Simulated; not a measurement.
**Ba2NaSe2Cl: complex band structure**

Wanted: the relaxed cell of Ba2NaSe2Cl, its band edges and its decay constants. It is built by putting Se for O, Na for Cu in the Ba2CuClO2 structure of space group R-3m, with the volume rescaled by atomic radii. The parent structure comes from the Materials Project.

Program: an electronic-structure code. Level of theory: PBE DFT, plane waves, PAW files, in the first sound run; inputs show where later runs differ. Results are calculated unless marked as measured.

The structure was built from a prototype and need not be the compound's stable phase.

## 1. Set-up

The structure is trigonal, space group R-3m (No. 166). The conventional cell has a = 4.688 Å, b = 4.688 Å, c = 31.207 Å, α = 90.00°, β = 90.00°, γ = 120.00°. Ba has 3 Se at 2.82 Å and 3 Cl at 3.65 Å nearest. Nearest to Na lie 2 Se at 1.97 Å. Nearest to Cl lie 6 Ba at 3.65 Å. Nearest to Se lie 1 Na at 1.97 Å and 3 Ba at 2.82 Å. It derives from Ba2CuClO2. Se for O, Na for Cu in the Ba2CuClO2 structure of space group R-3m. Farther neighbours and most contacts between anions are not listed.

As a file:

```cif
data_structure
_symmetry_space_group_name_H-M 'R-3m:H'
_symmetry_Int_Tables_number 166
_cell_length_a 4.6881
_cell_length_b 4.6881
_cell_length_c 31.2075
_cell_angle_alpha 90.000
_cell_angle_beta 90.000
_cell_angle_gamma 120.000
_cell_volume 594.01
loop_
_atom_site_label
_atom_site_type_symbol
_atom_site_symmetry_multiplicity
_atom_site_Wyckoff_symbol
_atom_site_fract_x
_atom_site_fract_y
_atom_site_fract_z
_atom_site_occupancy
Ba1 Ba 6 c 0.33333 0.66667 0.92153 1
Na1 Na 3 b 0.66667 0.33333 0.83333 1
Cl1 Cl 3 a 0.00000 0.00000 0.00000 1
Se1 Se 6 c 0.66667 0.33333 0.77032 1
```

## 2. Relaxing the new crystal

The substituted atoms don't fit the parent's cell, so cell and atoms relax together. A small smearing keeps the run stable in case the gap closes on the way.

Contents of input.yaml:

```yaml
crystal:
  lattice:
    - [2.344071125, 1.353350095, 10.4024959164]
    - [-2.344071125, 1.353350095, 10.4024959164]
    - [0.0, -2.7067001901, 10.4024959164]
  atoms:
    - { symbol: Ba, position: [0.254866, 0.254866, 0.254866] }
    - { symbol: Ba, position: [0.745134, 0.745134, 0.745134] }
    - { symbol: Na, position: [0.5, 0.5, 0.5] }
    - { symbol: Cl, position: [0.0, 0.0, 0.0] }
    - { symbol: Se, position: [0.436984, 0.436984, 0.436984] }
    - { symbol: Se, position: [0.563016, 0.563016, 0.563016] }
kpoints:
  mp_grid: { grid: [6, 6, 6] }
scf:
  occupations: { method: gaussian, width: 0.03 }
hamiltonian:
  xc: pbe
output:
  forces: true
  stress: true
relax:
  f_tol: 0.02
  max_steps: 60
  cell: {}
```

The run is started by

```
$ dft run input.yaml --threads 2 --pin off --max-ram 4096MiB --backend cpu --events-out ev --progress --plain --runs-dir out
```

Numbers of over 12 decimals in the logs are rounded to 6 here.

The program printed:

```text
basis.fft_grid_basis auto: the FFT boxes are laid along the combinations [[1, 0, -1], [0, 1, -1], [0, 0, 1]] of the cell's own vectors, 4.688, 4.688 and 10.749 Å long. The dense box has 32×32×72 points. Along the cell's own vectors, as sized, it would have 72×72×72, 5.06 times as many. Of the 12 symmetry operations that the crystal satisfies within crystal.symmetry.tolerance (time reversal apart; of a slab, those tha [...]
Engine: dft, aarch64-unknown-linux-gnu
Pseudopotentials: kind: paw
Pseudopotential: Ba, paw, valence charge 10, recommended cutoff 420 eV (normal), Ba.paw
Pseudopotential: Na, paw, valence charge 9, recommended cutoff 420 eV (normal), Na.paw
Pseudopotential: Cl, paw, valence charge 7, recommended cutoff 420 eV (normal), Cl.paw
Pseudopotential: Se, paw, valence charge 16, recommended cutoff 420 eV (normal), Se.paw
Functional definition: PBE
  parameter kappa = 0.804
  parameter beta = 0.066725
  exchange = pbe_x(kappa = kappa, mu = beta*pi^2/3)
  correlation = pbe_c(beta = beta)
Crystal: 6 atoms, lattice volume = 198.002 Å³
Basis set: ecut = 420 eV, 3863 PW (Γ), FFT grids on a1−a3, a2−a3, a3, exchange–correlation on 64×64×144 points (8 copies of the dense FFT grid, shifted against one another)
Bands: 41, of which v1, the nominal top of the filled ones, is band 34 counted from 1 (33 counted from 0)
Symmetry: 12 space group operations
Space group: R-3m (ITA 166), of the structure as read, at distance tolerance 5.8e-5 Å
k-points: 32 of 216
Non-local potential: Ba, projectors of the file, l = 0: 3, l = 1: 2, l = 2: 2, l = 3: 2
Non-local potential: Na, projectors of the file, l = 0: 3, l = 1: 2, l = 2: 1
Non-local potential: Cl, projectors of the file, l = 0: 2, l = 1: 2, l = 2: 2
Non-local potential: Se, projectors of the file, l = 0: 2, l = 1: 2, l = 2: 3, l = 3: 1
PAW form: soft (Blöchl's): semilocal exchange-correlation on the pseudo side does not see the compensation charge
PAW one-centre angular grid: Ba, 194 points (default); XC on 64 Gauss nodes
PAW one-centre angular grid: Na, 110 points (default); XC on 64 Gauss nodes
PAW one-centre angular grid: Cl, 110 points (default); XC on 64 Gauss nodes
PAW one-centre angular grid: Se, 590 points (default); XC on 64 Gauss nodes
Initial density: superposition of atomic densities (neutral atoms: chi_scale 0, normalization atom), corrected by the library's trained network
Initial wavefunctions: pseudopotential atomic-orbital guess
Functional: x = pbe(κ = 0.804, μ = 0.219515), c = pbe(β = 0.066725)
SCF iter   1: F=—  HF=-25407.226790 eV  |F-HF|=—  |Δ(HF+E_count)|=         —  Δρ=5.15e-3  dr2=1.16e-1  ethr=1.77e-3  ⟨swp⟩=9.1  Hψ=6205  notcnv=0  defer=2
preconditioner: auto → Resta (q_TF=auto, 2.283 Å⁻¹)  ε∞=3.1  [insulator: Δε(μ)=2.310 eV  Ē_g=10.968 eV  σ=0.030 eV  W_gap=1.00  n_scr=42 (ndim 8)  ℏωp=15.8 eV  f_vac=0.157  D(μ)=0.00/eV (n_scr^D=0)  ε∞_Penn≈3.1]
SCF iter   2: F=—  HF=-25407.201154 eV  |F-HF|=—  |Δ(HF+E_count)|=   2.56e-2  Δρ=2.41e-3  dr2=1.87e-2  ethr=1.70e-4  ⟨swp⟩=3.0  Hψ=2026  notcnv=0  defer=60
SCF iter   3: F=—  HF=-25407.198522 eV  |F-HF|=—  |Δ(HF+E_count)|=   2.63e-3  Δρ=7.30e-4  dr2=2.34e-3  ethr=2.76e-5  ⟨swp⟩=2.1  Hψ=1766  notcnv=0  defer=60
SCF iter   4: F=—  HF=-25407.199205 eV  |F-HF|=—  |Δ(HF+E_count)|=   6.82e-4  Δρ=2.50e-4  dr2=2.32e-4  ethr=3.45e-6  ⟨swp⟩=2.0  Hψ=2303  notcnv=0  defer=60
SCF iter   5: F=—  HF=-25407.199426 eV  |F-HF|=—  |Δ(HF+E_count)|=   2.21e-4  Δρ=6.98e-5  dr2=1.66e-5  ethr=3.42e-7  ⟨swp⟩=2.0  Hψ=2325  notcnv=0  defer=60
SCF iter   6: F=—  HF=-25407.199657 eV  |F-HF|=—  |Δ(HF+E_count)|=   2.31e-4  Δρ=2.82e-5  dr2=3.03e-6  ethr=2.45e-8  ⟨swp⟩=2.0  Hψ=2356  notcnv=0  defer=60
SCF iter   7: F=—  HF=-25407.199660 eV  |F-HF|=—  |Δ(HF+E_count)|=   3.04e-6  Δρ=9.87e-6  dr2=3.84e-7  ethr=4.45e-9  ⟨swp⟩=2.0  Hψ=2316  notcnv=0  defer=60
SCF iter   8: F=-25407.199661 eV  HF=-25407.199661 eV  |F-HF|=1.66e-8  |Δ(HF+E_count)|=   7.73e-7  Δρ=3.59e-6  dr2=3.46e-8  ethr=1.47e-10  ⟨swp⟩=5.0  Hψ=5638  notcnv=0
SCF 1 converged in 8 iterations: F = -25407.199661 eV  dr2 = 3.46e-8
  greatest PAW one-centre occupation: 1.010 electrons in one spin orbital (limit 2), on the Na atom at site 2 (counted from 0), in its partial waves of l = 1
relax step   1: F+E_penalty+E_count = -25407.19966086 eV  Δ(F+E_penalty+E_count) = +0.000e0 eV  max|allowed force component| = 7.483e0 eV/Å  Δτ_max = 0.0000 Å  P = +17.650 GPa  Ω = 198.002 Å³  (8 SCF iters, dr2 threshold 1.00e-7 eV, accepted)
Crystal: 6 atoms, lattice volume = 215.915 Å³
Basis set: ecut = 420 eV, 4183 PW (Γ), FFT grids on a1−a3, a2−a3, a3, exchange–correlation on 64×64×144 points (8 copies of the dense FFT grid, shifted against one another)
Initial density: handed on by an earlier stage of this run
Initial wavefunctions: those handed on with the density
iter 1 solved again at ethr=1.04e-3 eV; its pass at ethr=3.10e-3 eV (dr2=7.07e-1 eV) is discarded
SCF iter   1: F=—  HF=-25411.394301 eV  |F-HF|=—  |Δ(HF+E_count)|=         —  Δρ=1.32e-2  dr2=7.06e-1  ethr=1.04e-3  ⟨swp⟩=1.2  Hψ=7735  notcnv=0
preconditioner: auto → Resta (q_TF=auto, 2.250 Å⁻¹)  ε∞=2.9  [insulator: Δε(μ)=2.674 eV  Ē_g=10.973 eV  σ=0.030 eV  W_gap=1.00  n_scr=42 (ndim 8)  ℏωp=15.2 eV  f_vac=0.191  D(μ)=0.00/eV (n_scr^D=0)  ε∞_Penn≈2.9]
SCF iter   2: F=—  HF=-25411.238753 eV  |F-HF|=—  |Δ(HF+E_count)|=   1.56e-1  Δρ=5.97e-3  dr2=8.86e-2  ethr=1.04e-3  ⟨swp⟩=3.9  Hψ=2583  notcnv=0
SCF iter   3: F=—  HF=-25411.221041 eV  |F-HF|=—  |Δ(HF+E_count)|=   1.77e-2  Δρ=1.44e-3  dr2=5.79e-3  ethr=1.30e-4  ⟨swp⟩=3.8  Hψ=2970  notcnv=0  defer=63
SCF iter   4: F=—  HF=-25411.224540 eV  |F-HF|=—  |Δ(HF+E_count)|=   3.50e-3  Δρ=4.05e-4  dr2=7.55e-4  ethr=8.52e-6  ⟨swp⟩=2.8  Hψ=2507  notcnv=0  defer=63
SCF iter   5: F=—  HF=-25411.225343 eV  |F-HF|=—  |Δ(HF+E_count)|=   8.03e-4  Δρ=1.83e-4  dr2=1.31e-4  ethr=1.11e-6  ⟨swp⟩=2.0  Hψ=2404  notcnv=0  defer=63
SCF iter   6: F=—  HF=-25411.225303 eV  |F-HF|=—  |Δ(HF+E_count)|=   4.02e-5  Δρ=7.33e-5  dr2=2.77e-5  ethr=1.93e-7  ⟨swp⟩=3.0  Hψ=2603  notcnv=0  defer=63
SCF iter   7: F=—  HF=-25411.225384 eV  |F-HF|=—  |Δ(HF+E_count)|=   8.13e-5  Δρ=2.24e-5  dr2=2.43e-6  ethr=4.07e-8  ⟨swp⟩=2.0  Hψ=2318  notcnv=0  defer=63
SCF iter   8: F=-25411.225392 eV  HF=-25411.225392 eV  |F-HF|=1.92e-7  |Δ(HF+E_count)|=   7.87e-6  Δρ=7.50e-6  dr2=1.54e-7  ethr=8.82e-10  ⟨swp⟩=5.8  Hψ=5905  notcnv=0
SCF 2 converged in 8 iterations: F = -25411.225392 eV  dr2 = 1.54e-7
  greatest PAW one-centre occupation: 1.000 electrons in one spin orbital (limit 2), on the Se atom at site 5 (counted from 0), in its partial waves of l = 2
[...]
SCF iter   3: F=—  HF=-25412.710690 eV  |F-HF|=—  |Δ(HF+E_count)|=   8.83e-3  Δρ=1.43e-3  dr2=5.73e-3  ethr=8.65e-5  ⟨swp⟩=4.0  Hψ=2808  notcnv=0  defer=69
SCF iter   4: F=—  HF=-25412.713304 eV  |F-HF|=—  |Δ(HF+E_count)|=   2.61e-3  Δρ=3.33e-4  dr2=6.55e-4  ethr=8.42e-6  ⟨swp⟩=2.3  Hψ=2474  notcnv=0  defer=69
SCF iter   5: F=—  HF=-25412.713785 eV  |F-HF|=—  |Δ(HF+E_count)|=   4.80e-4  Δρ=1.64e-4  dr2=1.46e-4  ethr=9.64e-7  ⟨swp⟩=2.8  Hψ=2551  notcnv=0  defer=69
SCF iter   6: F=—  HF=-25412.713816 eV  |F-HF|=—  |Δ(HF+E_count)|=   3.11e-5  Δρ=6.72e-5  dr2=2.61e-5  ethr=2.15e-7  ⟨swp⟩=2.7  Hψ=2544  notcnv=0  defer=69
SCF iter   7: F=—  HF=-25412.713899 eV  |F-HF|=—  |Δ(HF+E_count)|=   8.36e-5  Δρ=1.91e-5  dr2=1.41e-6  ethr=3.84e-8  ⟨swp⟩=2.0  Hψ=2239  notcnv=0  defer=69
SCF iter   8: F=-25412.713907 eV  HF=-25412.713906 eV  |F-HF|=3.32e-7  |Δ(HF+E_count)|=   6.98e-6  Δρ=6.20e-6  dr2=1.29e-7  ethr=8.82e-10  ⟨swp⟩=6.2  Hψ=6726  notcnv=0
SCF 3 converged in 8 iterations: F = -25412.713907 eV  dr2 = 1.29e-7
relax step   3: F+E_penalty+E_count = -25412.71390659 eV  Δ(F+E_penalty+E_count) = -1.489e0 eV  max|allowed force component| = 1.431e0 eV/Å  Δτ_max = 0.1959 Å  P = +4.348 GPa  Ω = 230.228 Å³  energy of the carried Pulay correction = -1.216e-3 eV  (8 SCF iters, dr2 threshold 6.00e-7 eV, accepted)
[...]
relax step   4: F+E_penalty+E_count = -25413.46885271 eV  Δ(F+E_penalty+E_count) = -7.549e-1 eV  max|allowed force component| = 7.828e-1 eV/Å  Δτ_max = 0.1993 Å  P = +1.536 GPa  Ω = 241.418 Å³  energy of the carried Pulay correction = -1.597e-3 eV  (8 SCF iters, dr2 threshold 6.00e-7 eV, accepted)
[...]
relax step   5: F+E_penalty+E_count = -25413.64544626 eV  Δ(F+E_penalty+E_count) = -1.766e-1 eV  max|allowed force component| = 4.243e-1 eV/Å  Δτ_max = 0.1066 Å  P = +0.308 GPa  Ω = 248.008 Å³  energy of the carried Pulay correction = -1.813e-3 eV  (7 SCF iters, dr2 threshold 6.00e-7 eV, accepted)
[...]
relax step   6: F+E_penalty+E_count = -25413.67492654 eV  Δ(F+E_penalty+E_count) = -2.948e-2 eV  max|allowed force component| = 1.307e-1 eV/Å  Δτ_max = 0.0395 Å  P = +0.043 GPa  Ω = 251.481 Å³  energy of the carried Pulay correction = -1.924e-3 eV  (6 SCF iters, dr2 threshold 6.00e-7 eV, accepted)
[...]
relax step   7: F+E_penalty+E_count = -25413.67796670 eV  Δ(F+E_penalty+E_count) = -3.040e-3 eV  max|allowed force component| = 7.590e-3 eV/Å  Δτ_max = 0.0145 Å  P = +0.015 GPa  Ω = 252.143 Å³  energy of the carried Pulay correction = -1.945e-3 eV  (5 SCF iters, dr2 threshold 6.00e-7 eV, accepted)
[...]
relax step   8: F+E_penalty+E_count = -25413.68616101 eV  Δ(F+E_penalty+E_count) = -8.194e-3 eV  max|allowed force component| = 8.549e-3 eV/Å  Δτ_max = 0.0000 Å  P = +0.081 GPa  Ω = 252.143 Å³  stress off target by 1.13e-1 GPa  SCF on the basis re-selected at this cell (its energy is not comparable with the rows above)  (10 SCF iters)
[...]
relax step   9: F+E_penalty+E_count = -25413.68638321 eV  Δ(F+E_penalty+E_count) = -2.222e-4 eV  max|allowed force component| = 6.920e-3 eV/Å  Δτ_max = 0.0018 Å  P = +0.025 GPa  Ω = 252.690 Å³  energy of the carried Pulay correction = -8.953e-6 eV  (5 SCF iters, dr2 threshold 3.19e-8 eV, accepted)
iter 1 solved again at ethr=7.38e-8 eV; its pass at ethr=3.10e-3 eV (dr2=5.02e-5 eV) is discarded
SCF iter   1: F=—  HF=-25413.684915 eV  |F-HF|=—  |Δ(HF+E_count)|=         —  Δρ=6.30e-5  dr2=6.04e-7  ethr=7.38e-8  ⟨swp⟩=3.5  Hψ=10510  notcnv=0
preconditioner: auto → Resta (q_TF=auto, 2.192 Å⁻¹)  ε∞=2.7  [insulator: Δε(μ)=2.405 eV  Ē_g=10.807 eV  σ=0.030 eV  W_gap=1.00  n_scr=44 (ndim 8)  ℏωp=14.0 eV  f_vac=0.222  D(μ)=0.00/eV (n_scr^D=0)  ε∞_Penn≈2.7]
SCF iter   2: F=—  HF=-25413.685985 eV  |F-HF|=—  |Δ(HF+E_count)|=   1.07e-3  Δρ=3.17e-5  dr2=1.63e-7  ethr=8.88e-10  ⟨swp⟩=2.3  Hψ=2418  notcnv=0
SCF iter   3: F=—  HF=-25413.686269 eV  |F-HF|=—  |Δ(HF+E_count)|=   2.84e-4  Δρ=1.74e-5  dr2=7.79e-8  ethr=2.40e-10  ⟨swp⟩=2.5  Hψ=1950  notcnv=0
SCF iter   4: F=—  HF=-25413.686391 eV  |F-HF|=—  |Δ(HF+E_count)|=   1.22e-4  Δρ=2.25e-6  dr2=8.70e-9  ethr=1.15e-10  ⟨swp⟩=2.5  Hψ=1907  notcnv=0
SCF iter   5: F=—  HF=-25413.686393 eV  |F-HF|=—  |Δ(HF+E_count)|=   1.82e-6  Δρ=3.94e-7  dr2=1.42e-9  ethr=1.28e-11  ⟨swp⟩=2.0  Hψ=1920  notcnv=0
SCF iter   6: F=—  HF=-25413.686393 eV  |F-HF|=—  |Δ(HF+E_count)|=   3.78e-9  Δρ=1.34e-7  dr2=2.72e-10  ethr=2.08e-12  ⟨swp⟩=2.0  Hψ=1984  notcnv=0
SCF iter   7: F=—  HF=-25413.686393 eV  |F-HF|=—  |Δ(HF+E_count)|=   1.11e-9  Δρ=9.30e-8  dr2=8.24e-11  ethr=1.00e-12  ⟨swp⟩=5.0  Hψ=5614  notcnv=0
SCF iter   8: F=-25413.686393 eV  HF=-25413.686393 eV  |F-HF|=1.09e-11  |Δ(HF+E_count)|=  8.73e-11  Δρ=2.16e-8  dr2=4.69e-12  ethr=1.00e-12  ⟨swp⟩=4.0  Hψ=4671  notcnv=0
SCF 10 converged in 8 iterations: F = -25413.686393 eV  dr2 = 4.69e-12
relax step  10: F+E_penalty+E_count = -25413.68639255 eV  Δ(F+E_penalty+E_count) = -9.330e-6 eV  max|allowed force component| = 6.934e-3 eV/Å  Δτ_max = 0.0000 Å  P = +0.025 GPa  Ω = 252.690 Å³  stress off target by 3.74e-2 GPa  SCF on the basis re-selected at this cell (its energy is not comparable with the rows above)  (8 SCF iters)
basis re-selected at this cell: Δ(F+E_penalty+E_count) = -9.330e-6 eV, ΔP = -0.000 GPa vs the last step (what re-selecting the basis moved, of the pressure what is left beyond the Pulay correction that the steps carried, after the strain that the cell walked since its last selection, with what the two solves' SCF thresholds leave and, on support functions, any second-order correction that the steps lacked; it is no m [...]
SCF converged after 8 iterations
Free energy (F): -25413.686393 eV
Harris-Foulkes:  -25413.686393 eV  (|F-HF|=1.09e-11)
Internal energy: -25413.686393 eV  (E = F + TS)
E sigma→0 (E₀):  -25413.686393 eV
Fermi energy:    4.207884 eV
--- Per-component energies (eV) ---
  E_band       = -1271.130021
  E_kinetic    = 857.657373
  E_local      = -9085.765147  (includes V_loc(G=0)·N_el)
  E_nonlocal   = -935.528610
  E_hartree    = 4101.860859
  E_xc         = -693.135682
  E_vxc        = -642.729742  (∫ρ·V_xc dr)
  E_paw        = -15195.733546  (= ΣΔE_a)
  E_vpaw       = 331.515454  (= ΣTr[D̂ρ^β])
  E_aug_tail   = -0.001131  (compensation charges beyond the density's cutoff)
  E_ewald      = -4463.040509
  E_smearing   = -0.000000  (= −TS)
  E_closure    = -0.000000  (closes the sum)
  Σ components = -25413.686393   (vs F -25413.686393, Δ=0.00e0)
--- Forces (eV/Å), atoms counted from 1 ---
  atom   1  Ba     0.00000000     0.00000000    -0.00693361
  atom   2  Ba     0.00000000    -0.00000000     0.00693361
  atom   3  Na     0.00000000     0.00000000    -0.00000000
  atom   4  Cl     0.00000000     0.00000000     0.00000000
  atom   5  Se     0.00000000    -0.00000000     0.00558155
  atom   6  Se     0.00000000     0.00000000    -0.00558155
  max |Σ_I F_I| component: 6.92e-30 eV/Å
--- Stress (GPa, compression-positive) ---
        0.018361       0.000000      -0.000000
        0.000000       0.018361      -0.000000
       -0.000000      -0.000000       0.037448
  P = ⅓ Tr σ = 0.0247 GPa (0.247 kbar)
--- Relaxed structure (8 steps of the walk, 8 accepted, 2 SCFs on fresh bases) ---
  F+E_penalty+E_count = -25413.68639255 eV   max|allowed force component| = 6.934e-3 eV/Å   (the final SCF, on the basis selected at the relaxed cell)
  cell:  # Å, volume = 252.6901 Å³
    - [2.465172, 1.423268, 12.003366]
    - [-2.465172, 1.423268, 12.003366]
    - [0, -2.846536, 12.003366]
  atoms:
    - { symbol: Ba, position: [0.277270, 0.277270, 0.277270] }
    - { symbol: Ba, position: [0.722730, 0.722730, 0.722730] }
    - { symbol: Na, position: [0.500000, 0.500000, 0.500000] }
    - { symbol: Cl, position: [-4.0763632090128356e-19, -4.076363209012835e-19, -4.076363208859815e-19] }
    - { symbol: Se, position: [0.424735, 0.424735, 0.424735] }
    - { symbol: Se, position: [0.575265, 0.575265, 0.575265] }
```

Run time: 71 s. Hardware: 2 threads of Arm Neoverse V2, shared host; peak memory 0.7 GiB; 2.4 min of CPU time.

Relaxation path:

| step | energy less that of the first step (eV) | largest force component (eV/Å) | pressure (GPa) | volume (Å³) |
| --- | --- | --- | --- | --- |
| 1 | 0.0000 | 7.4831 | 17.65 | 198.00 |
| 2 | -4.0257 | 2.4063 | 8.74 | 215.91 |
| 3 | -5.5142 | 1.4311 | 4.35 | 230.23 |
| 4 | -6.2692 | 0.7828 | 1.54 | 241.42 |
| 5 | -6.4458 | 0.4243 | 0.31 | 248.01 |
| 6 | -6.4753 | 0.1307 | 0.04 | 251.48 |
| 7 | -6.4783 | 0.0076 | 0.01 | 252.14 |
| 8* | -6.4865 | 0.0085 | 0.08 | 252.14 |
| 9 | -6.4867 | 0.0069 | 0.02 | 252.69 |
| 10* | -6.4867 | 0.0069 | 0.02 | 252.69 |

Relaxation steps marked * repeat the geometry before them on a plane-wave basis chosen anew for their cell, so energy and pressure can jump there.

The run keeps the 12 symmetry operations that it works with, so distortions that break them were not tested.

| cell as run | before | after | change |
| --- | --- | --- | --- |
| a (Å) | 10.749 | 12.336 | +14.8 % |
| b (Å) | 10.749 | 12.336 | +14.8 % |
| c (Å) | 10.749 | 12.336 | +14.8 % |
| α (°) | 25.19 | 23.05 | -8.5 % |
| β (°) | 25.19 | 23.05 | -8.5 % |
| γ (°) | 25.19 | 23.05 | -8.5 % |
| volume (Å³/atom) | 33.00 | 42.12 | +27.6 % |

The atoms that moved most (Å, as changes of fractional coordinates times the final cell):

| atom | dx | dy | dz | length |
| --- | --- | --- | --- | --- |
| Ba2 | 0.000 | 0.000 | -0.807 | 0.807 |
| Ba1 | 0.000 | 0.000 | 0.807 | 0.807 |
| Se6 | 0.000 | 0.000 | 0.441 | 0.441 |
| Se5 | 0.000 | 0.000 | -0.441 | 0.441 |

Final coordinates:

```xyz
6
Lattice="2.4652 1.4233 12.0034 -2.4652 1.4233 12.0034 0.0000 -2.8465 12.0034" Properties=species:S:1:pos:R:3 pbc="T T T"
Ba    0.0000    0.0000    9.9845
Ba    0.0000    0.0000   26.0256
Na    0.0000    0.0000   18.0050
Cl    0.0000    0.0000    0.0000
Se    0.0000    0.0000   15.2947
Se    0.0000    0.0000   20.7154
```

This step gave:

```yaml
free_energy: -25413.6864 eV
fermi_energy: 4.208 eV
pressure: 0.02472 GPa
```

The largest force component on a free atom ends at 0.0069 eV/Å.

(Continued in part 2 of 3.)

[Logs are printed without paths, hosts, clocks, repeated set-up lines and the standing remarks that a program may print on its own settings, such as how far it seeks lower states.]

[Hosts, paths, dates, database ids (printed as entryN), source tags and the programs' standing remarks are cut or masked in the printed files.]
